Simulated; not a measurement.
# Calculated records

```cif
data_si2hcl
_symmetry_space_group_name_H-M 'P 1'
_symmetry_Int_Tables_number 1
_cell_length_a 3.8227
_cell_length_b 3.8227
_cell_length_c 26.9390
_cell_angle_alpha 90.000
_cell_angle_beta 90.000
_cell_angle_gamma 120.000
_cell_volume 340.92
loop_
_atom_site_label
_atom_site_type_symbol
_atom_site_fract_x
_atom_site_fract_y
_atom_site_fract_z
_atom_site_occupancy
Cl1 Cl 0.66667 0.33333 0.33409 1
Si2 Si 0.66667 0.33333 0.41072 1
Si3 Si 0.33333 0.66667 0.43736 1
H4 H 0.33333 0.66667 0.49261 1
Cl5 Cl 0.00000 0.00000 0.66591 1
Si6 Si 0.00000 0.00000 0.58929 1
Si7 Si 0.66667 0.33333 0.56274 1
H8 H 0.66667 0.33333 0.50753 1
_calc_subject 'H-SiSi-Cl chair bilayer (like faces together) in a perpendicular field'
_calc_method 'plane-wave DFT, RPBE-D3(BJ), built-in PAW (set soft_1); PAW set soft_1 (and 9 further levels or steps)'
_calc_program 'unnamed code'
_calc_settings_of_one_run 'cutoff 420 eV, 18×18×1 k-mesh, smearing width 0.05 eV, 2 layers, stack H-SiSi-Cl chair bilayer (like faces together), PAW set soft 1'
_calc_cost '16 runs, 9.5 min in all on 4 threads of Arm Neoverse N1, shared host (the runs of this entry)'
_calc_notes 'The program’s warnings: xc potential rough in thin density. Across the functionals the thickness runs from 8.82 to 9.07 Å; those runs use a coarser k-mesh, so they are to be compared with each other. Semilocal functionals give gaps that are too small, and excitons are not included. RPBE with D3(BJ) overbinds, and the relaxed cell is some per cent too small.'
_calc_gap_without_field '1.38 eV'
_calc_ionisation_energy_upper_face '5.88 eV'
_calc_electron_affinity_upper_face '4.50 eV'
_calc_step_between_the_vacuum_levels '-0.0407 eV'
_calc_equivalent_conductor_thickness_atoms_held '8.97 Å'
_calc_equivalent_conductor_thickness_lda '9.07 Å'
_calc_equivalent_conductor_thickness_pbe '9.00 Å'
_calc_equivalent_conductor_thickness_r2scan '8.86 Å'
_calc_equivalent_conductor_thickness_hse06 '8.82 Å'
```

[Logs are printed without paths, hosts, clocks, repeated set-up lines and the standing remarks that a program may print on its own settings, such as how far it seeks lower states.]

[Hosts, paths, dates, database ids (printed as entryN), source tags and the programs' standing remarks are cut or masked in the printed files.]

[Maps of the electrostatic potential energy from the program leave out the sawtooth potential of an applied field or a dipole correction, so their vacuum need not be flat; planar profiles and work functions include it.]
